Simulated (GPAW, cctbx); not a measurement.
# How far are the atoms of SnO2 from free atoms?

Aim: compute the bonding part of the density of SnO2, find which reflections carry it, and see how it biases an ordinary refinement.

The structure was built from the rutile structure type, with a starting volume within about 10 % of a database entry's, and then relaxed; it need not be the stable form. All numbers below are calculated.

**1. Find the equilibrium geometry**

The density hangs on the geometry, so cell and atoms are relaxed first, with the symmetry held. The cutoff is set higher than for the density because stress converges slowly with plane waves.

Settings: GPAW 26.7.0, PBE, 900 eV, 4×3×3 k-points (along the axes of the calculation cell), Fermi–Dirac width 0.05 eV, BFGS to 0.03 eV/Å.

```text
cell
1.0
     0.000000000    0.000000000    3.261895833
     4.942266413    0.000000000    0.000000000
     0.000000000    4.942266413    0.000000000
Sn O
2 4
Direct
0.000000000 0.000000000 0.000000000
0.500000000 0.500000000 0.500000000
0.000000000 0.304000000 0.304000000
0.000000000 0.696000000 0.696000000
0.500000000 0.196000000 0.804000000
0.500000000 0.804000000 0.196000000
```

```console
$ OMP_NUM_THREADS=1 mpirun -n 4 gpaw python run.py > gpaw.log
```

```text
BFGS:    0      -38.692830        0.789891
BFGS:    1      -38.729953        0.719449
BFGS:    2      -38.822263        0.448781
BFGS:    3      -38.832360        0.271631
...
BFGS:    9      -38.859551        0.123949
BFGS:   10      -38.860737        0.070095
BFGS:   11      -38.861269        0.017428
cell  3.2298 4.8147 4.8147  90.00 90.00 90.00
volume 74.871 A^3, largest force 0.013 eV/A, largest stress 0.21 GPa
```

After 11 steps the volume has changed by -6.0 % and the energy by -0.168 eV; the largest stress left is 0.21 GPa. It took 87 s on 4 cores of Arm Neoverse V2 (shared host), peak memory 1.1 GiB.

Relaxed structure: P4_2/mnm (no. 136), a = 4.8147 Å, b = 4.8147 Å, c = 3.2298 Å, α = 90.00°, β = 90.00°, γ = 90.00°.

| atom | mult. | x | y | z |
| --- | --- | --- | --- | --- |
| Sn1 | 2 | 0 | 0 | 0 |
| O1 | 4 | 0.3066 | 0.3066 | 0 |

**2. The all-electron density**

X-rays see the whole electron density, so the PAW density is rebuilt with its core regions. Subtracting spherical free atoms from the same code cancels the cores and leaves the deformation density Δρ, the part due to bonding.

Settings: PBE, 550 eV, 6×4×4 k-points (along the axes of the calculation cell), Fermi–Dirac width 0.05 eV; primitive cell of 6 atoms.

```console
$ OMP_NUM_THREADS=1 mpirun -n 4 gpaw python run.py > gpaw.log
```

```text
|iter:   1|       0s |  -43.721025 | +0.18 |       |
|iter:   2|       1s |  -42.204231 | -1.28 | -0.88 |
|iter:   3|       2s |  -38.100221 | -0.44 | -0.93 |
...
|iter:   8|       6s |  -38.100019c| -5.42 | -3.42 |
|iter:   9|       7s |  -38.100020c| -7.26 | -4.32c|
|iter:  10|       8s |  -38.100020c| -7.64c| -4.82c|
```

```text
grid (36, 54, 54)  electrons 132.000  moved by bonding 1.950 e
deformation density beyond 0.5 A of the nuclei: max 0.281, min -0.137 e/A^3
atom        x       y       z   Voronoi charge  moment
Sn1    0.0000  0.0000  0.0000      0.567       0.00
Sn2    0.5000  0.5000  0.5000      0.567       0.00
O 3    0.0000  0.3067  0.3067     -0.283       0.00
O 4    0.0000  0.6933  0.6933     -0.283       0.00
O 5    0.5000  0.1933  0.8067     -0.283       0.00
O 6    0.5000  0.8067  0.1933     -0.283       0.00
mean inner potential of superposed free atoms 19.229 V
total magnetic moment 0.000 muB
```

Deformation density in a plane through the shortest contact of the Sn atom at the origin, in 0.01 e/Å³ (clipped at ±99); x from -1.6 to 3.7 Å, y from 2.4 down to -2.4 Å:

```text
 -6  10  13   .   .  15   3  -6  -8  -5  -4  -5  -8 -13 -11  -9
 -5  14  11   .   .   5   3  -3  -4  -4  -5  -7 -12   0   .  16
 -8   5   8   2  13   9   2  -3  -3  -4  -6 -10 -11   .   .   .
 -5  -3   2  10  13   5  -4  -5  -4  -3  -3  -5  -9   5   .   3
  3  -3  -6  -8  -6  -8 -12  -8  -2   3   4  10   8  -6 -11 -13
  9   6  -8  -6   .   .  -3  -7   8  13   .   .  17   4  -6  -8
 12  14  -5  10   .   .  13  -5  13  15   .   .   5   3  -3  -5
 13   9  -7  -4   .   .  -5  -9   5   9   .   .  11   3  -3  -3
  3  -2  -7 -12  -8  -6  -8  -6  -3   3  10  15   7  -3  -5  -4
 -3  -3  -5  -4   4  13  10   3  -3  -5  -6  -6  -8 -11  -8  -3
 -4  -4  -3   1   8  14   .   8   6  -7  -9  11  10  -3  -9   5
 -4  -4  -3   2   6   .   .   .  15  -3   5   .   .  16  -6  12
 -5  -7  -7   2  14   .   .  12  10  -5  -4   .   .  -1 -10   5
```

Atoms in or within 0.15 Å of the plane: Sn (2.5, -2.0), Sn (0.0, 0.0), Sn (3.4, 1.6), O (2.1, 0.0), O (-0.4, 2.0), O (0.4, -2.0) Å. Dots mark points within about 0.45 Å of a nucleus; large values next to them are atomic features.

O gains most (-0.28 e) and Sn loses most (+0.57 e), as electronegativity suggests. Such charges fall far short of formal ones, since overlapping free atoms already put density on their neighbours. Along the shortest contact from the Sn atom at the map's origin, Sn–O at 2.08 Å, Δρ is +0.03 e/Å³ at the midpoint and highest, +0.20, 1.49 Å from Sn (points within 0.5 Å of a nucleus left out): little sits at the middle, as in a polar contact, whose build-up shifts to the more electronegative atom. At the midpoints of other shortest contacts it is -0.04 (O–O, 2.63 Å) and -0.04 (Sn–Sn, 3.23 Å) e/Å³. Point values carry grid noise of about 0.01 e/Å³. The run needed 10 iterations, 12 s.

**3. From the density to structure factors**

The Fourier components of Δρ, added to those of the free atoms, give the static X-ray structure factors; the Mott–Bethe relation turns them into the Fourier components V of the potential that fast electrons feel.

```text
static structure factors of the conventional cell: F in electrons, V (Mott-Bethe) in volts
   h  k  l      d  |F| table  |F| free   |F| DFT   change   |V| free  |V| DFT  change %
   1  1  0  3.4045    90.172    90.184    89.970   -0.214     9.723    9.875      1.6
   1  0  1  2.6822    74.052    74.112    73.505   -0.607     6.490    6.758      4.1
   2  0  0  2.4074    63.074    63.173    62.401   -0.771     4.470    4.744      6.1
   1  1  1  2.3431    18.970    18.848    19.923    1.075     3.114    2.753    -11.6
   2  1  0  2.1532    12.465    12.390    13.022    0.631     2.045    1.865     -8.8
   2  1  1  1.7916    76.389    76.331    76.702    0.371     6.310    6.237     -1.2
   2  2  0  1.7023    79.801    79.727    80.056    0.329     6.850    6.792     -0.9
   0  0  2  1.6149    84.456    84.371    84.823    0.451     7.604    7.532     -0.9
   3  1  0  1.5225    62.156    62.114    62.201    0.087     3.990    3.978     -0.3
   2  2  1  1.5059     6.300     6.293     6.381    0.088     1.022    1.010     -1.2
   1  1  2  1.4591    67.052    67.003    67.134    0.131     4.807    4.790     -0.4
   3  0  1  1.4372    77.124    77.075    77.250    0.175     6.445    6.422     -0.3
   3  1  1  1.3772     6.058     6.062     6.033   -0.029     0.975    0.978      0.3
   2  0  2  1.3411    52.616    52.563    52.610    0.047     2.555    2.550     -0.2
```

The largest X-ray change is +1.07 e on 111, 5.7 % of |F|. For electrons V goes as (Z − F)/g², so a change of F counts against Z − F, which is small at low angle and wherever the atoms' terms cancel: |V| of 111 moves by -11.6 % (3.11 to 2.75 V) against +5.7 % in |F|. The tabulated Hartree–Fock atoms differ from the free DFT atoms by up to 0.12 e, so the choice of reference atom matters too.

**4. The functional ladder**

The same geometry is run with other functionals, to see whether the bonding signal is larger than the spread between approximations. Free atoms are LDA for LDA and PBE otherwise; meta-GGAs and hybrids keep PBE cores. Any other changed setting is in the row's label.

| run | ΔF 111 (e) | ΔF 200 (e) | ΔF 210 (e) | q(O) (e) | moved (e) | time |
| --- | --- | --- | --- | --- | --- | --- |
| PBE | +1.075 | -0.771 | +0.631 | -0.283 | 1.950 | 12 s |
| LDA | +1.006 | -0.726 | +0.588 | -0.275 | 1.835 | 12 s |
| SCAN | +1.146 | -0.830 | +0.680 | -0.310 | 2.118 | 26 s |

At the base's settings ΔF(111) spans +1.006 to +1.146 e, a spread of 13 % of the PBE value; over the three listed reflections the spread is at most 15 %, so sign and size hold across the functionals. Times are from shared hosts.

**5. Refining ordinary atoms against data with bonding**

Routine crystallography fits spherical atoms. To see the bias, intensities are simulated from tabulated atoms plus the DFT change ΔF, so that bonding alone can misfit (3190 reflections of the full sphere, merged to the counts below, to 0.45 Å, 0.5 % proportional noise plus counting noise, assumed isotropic U as listed, Δρ smeared by the mean U) and refined with cctbx over different ranges.

```
                    range  data      R1  GooF  U Sn1 (true 0.004)  U O1 (true 0.0071)  largest shift (Å)  Δρ max, min (e/Å³)
                 all data   260  0.0037  1.72              0.0040              0.0070             0.0004         0.49, -0.23
 low resolution, d > 0.84    45  0.0042  3.32              0.0041              0.0073             0.0009         0.21, -0.12
     high order, d < 0.75   195  0.0033  1.10              0.0040              0.0070             0.0002         0.27, -0.20
occupancies free, d > 0.7    77  0.0035  2.09              0.0041              0.0088             0.0005         0.17, -0.17
```

With all data GooF is 1.72, so the misfit of spherical atoms stands above the noise; the top residual peak lies 0.31 Å from O and 2.10 Å from Sn. No U is off by more than 3 s.u. at low resolution. With Sn1 held at 1 and the scale free, the other occupancies refine to O1 1.037(0.006), on sites that are all full: they absorb part of the misfit, and only ratios to the fixed site mean anything.

**6. Answer**

Bonding moves 1.95 e in the primitive cell of SnO2 and changes the structure factors of the conventional cell in the table above by at most 1.07 e (111, 5.7 %). The shortest bond, Sn–O, has Δρ = +0.03 e/Å³ at its midpoint, low for a shared bond; with the charge transfer this is a polar contact. At the base's settings ΔF(111) spans +1.006 to +1.146 e, a spread of 13 % of the PBE value; over the three listed reflections the spread is at most 15 %, so sign and size hold across the functionals. With all data GooF is 1.72, so the misfit of spherical atoms stands above the noise. Limits: static density, frozen cores, no spin–orbit coupling.

[Outputs are excerpts: Python notices, other lines and further rows are left out; steps that failed or that the build refused (PBEsol, TPSS) are not shown.]

[Logs are printed without paths, hosts, clocks, repeated set-up lines and the standing remarks that a program may print on its own settings, such as how far it seeks lower states.]
